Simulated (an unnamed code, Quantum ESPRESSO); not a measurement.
Computed results, one entry a study.

Evanescent states of BeSe, zinc blende type, lattice constant set to 5.254 Å. The structure is cubic, space group F-43m (No. 216). Conventional cell: a = 5.254 Å, b = 5.254 Å, c = 5.254 Å, α = 90.00°, β = 90.00°, γ = 90.00°. Nearest to Be lie 4 Se at 2.28 Å. Nearest to Se lie 4 Be at 2.28 Å. Farther neighbours and most contacts between anions are not listed. The calculation used plane-wave DFT, LDA, GBRV ultrasoft pseudopotentials (and 2 further levels or steps) in Quantum ESPRESSO 7.5 and the unnamed code, with cutoff 40 Ry, fixed occupations, nbnd 14, SCF threshold 1.00e-9 Ry, gbrv-lda-1.5 potentials, 6×6×6 k-mesh, mpi ranks 2, pools 2, omp threads 1 in one of its runs. The gap on the SCF mesh is 2.59 eV. The smallest κ at mid-gap among the four k points, at the zone centre is 0.216 Å⁻¹. The peak of the smallest κ in the stop band at the zone centre is 0.226 Å⁻¹, the peak of the smallest κ in the stop band at (1/2, 0) is 0.316 Å⁻¹ and the peak of the smallest κ in the stop band at (1/4, 0) is 0.312 Å⁻¹. The energy of the peak at the zone centre, over the highest filled level is 1.87 eV and the peak at the zone centre by the unnamed code is 0.225 Å⁻¹. With a gap of 2.59 eV on the mesh, the smallest κ at mid-gap among the four k points, at the zone centre is 0.216 Å⁻¹ (LDA, GBRV ultrasoft). For a barrier with the Fermi level at mid-gap the slowest state found, at the zone centre, loses a factor of ten in probability every 5.3 Å or so. The structure was built from a prototype and need not be the compound's stable phase. A semilocal gap is too small, often by a third to a half and by more in narrow-gap crystals, so real barriers decay faster. Spin-orbit coupling is left out; depending on the atoms that carry the levels of interest, it can split and shift them by tens to hundreds of meV.

```xyz
4
Lattice="3.7151 0.0000 0.0000 0.0000 3.7151 0.0000 0.0000 0.0000 5.2540" Properties=species:S:1:pos:R:3 pbc="T T T"
Be    0.0000    0.0000    0.0000
Se    1.8576    0.0000    1.3135
Be    1.8576    1.8576    2.6270
Se    0.0000    1.8576    3.9405
```

Wall times in the study that this comes from, which may hold more runs than are used here (LDA, BeSe, 4 atoms), on shared hosts:

| program | run | k-mesh | cutoff | hardware | wall time |
| --- | --- | --- | --- | --- | --- |
| unnamed code | SCF and transmission | 6×6×6 | 420 eV | 2 threads of Intel Xeon Platinum 8488C (Sapphire Rapids) | 11 s |

Each time is that of one step. Some steps read the files of earlier runs, which need not all be listed here.

[Logs are printed without paths, hosts, clocks, repeated set-up lines and the standing remarks that a program may print on its own settings, such as how far it seeks lower states.]

[Hosts, paths, dates, database ids (printed as entryN), source tags and the programs' standing remarks are cut or masked in the printed files.]

[Maps of the electrostatic potential energy from the unnamed code leave out the sawtooth potential of an applied field or a dipole correction, so their vacuum need not be flat; planar profiles and work functions include it.]
